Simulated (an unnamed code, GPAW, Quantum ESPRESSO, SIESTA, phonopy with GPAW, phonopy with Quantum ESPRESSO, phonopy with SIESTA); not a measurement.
## BeH2 (Fm-3m): phonons from several programs: displaced cells, GPAW LDA (own cell)

GPAW 26.7.0; DFT LDA, scalar-relativistic, plane waves, GPAW PAW setups.

The structure was built from a prototype and need not be the compound's stable phase.

It takes space group Fm-3m (No. 225, cubic). Conventional cell: a = 3.920 Å, b = 3.920 Å, c = 3.920 Å, α = 90.00°, β = 90.00°, γ = 90.00°. Nearest to Be lie 8 H at 1.70 Å. Nearest to H lie 4 Be at 1.70 Å. Farther neighbours are not listed.

Worked out from the results:

| Quantity | Value |
| --- | --- |
| net force left over, by displaced cell | 0, 0 eV/Å |

The largest force components lie between 0.019 and 0.038 eV/Å. The forces are taken at 650 eV, well under the cutoff of the relaxation, so they carry a larger basis error.

Q: Write an input that reproduces this.

The system, level and task follow from the heading and the kind of results. Meshes, cutoffs and thresholds can't be read from the results; these are the ones that the run used.

Contents of forces.py:

```python
import os
import numpy as np
from ase.io import read, write
from gpaw import GPAW, PW, FermiDirac
from glob import glob
from ase.parallel import parprint, world

def calculator(label):
    return GPAW(mode=PW(650), xc='LDA', kpts={'size': (8, 8, 8), 'gamma': True}, occupations=FermiDirac(0.1),
                convergence={'forces': 1e-4, 'density': 1e-7}, maxiter=200, txt=label + '.txt')

forces = []
for name in sorted(glob('POSCAR-*')):
    atoms = read(name, format='vasp')
    atoms.calc = calculator(name.replace('POSCAR', 'disp'))
    forces.append(atoms.get_forces())
    parprint(name, 'energy', round(atoms.get_potential_energy(), 6), 'eV  largest force', round(float(abs(forces[-1]).max()), 5), 'eV/A', flush=True)
if world.rank == 0:
    np.save('forces.npy', np.array(forces))
```

Contents of POSCAR:

```
Be H 
 1.0000000000000000
     0.0000000000000000    1.9599177999999977    1.9599177999999979
     1.9599177999999988    0.0000000000000000    1.9599177999999986
     1.9599177999999988    1.9599177999999984    0.0000000000000000
 Be  H  
   1   2
Direct
  0.0000000000000000  0.0000000000000000  0.0000000000000000
  0.2500000000000000  0.2500000000000000  0.2500000000000000
  0.7500000000000000  0.7500000000000001  0.7499999999999999
```

Contents of displace.py:

```python
import phonopy
from phonopy.interface.calculator import read_crystal_structure, write_supercells_with_displacements

cell, info = read_crystal_structure('POSCAR', interface_mode='vasp')
ph = phonopy.Phonopy(cell, supercell_matrix=[2, 2, 2], primitive_matrix='P')
ph.generate_displacements(distance=0.02)
write_supercells_with_displacements('vasp', ph.supercell, ph.supercells_with_displacements)
ph.save('phonopy_disp.yaml')
print(len(ph.supercells_with_displacements), 'displaced supercells of', len(ph.supercell), 'atoms')
```

Launch:

```sh
$ python displace.py
$ mpirun -n 4 gpaw python forces.py
```

Cost of the run (GPAW, forces on displaced supercells, LDA, BeH2, 3 atoms in the unit cell, k-mesh 8×8×8, supercell 2×2×2): 3.3 min of wall time on 4 MPI ranks of Arm Neoverse V1, shared host.

[Host names and launcher messages were left out of these logs when they were recorded.]

[Logs are printed without paths, hosts, clocks, repeated set-up lines and the standing remarks that a program may print on its own settings, such as how far it seeks lower states.]

[Hosts, paths, dates, database ids (printed as entryN), source tags and the programs' standing remarks are cut or masked in the printed files.]

[This study's Quantum ESPRESSO runs used version 7.5.]
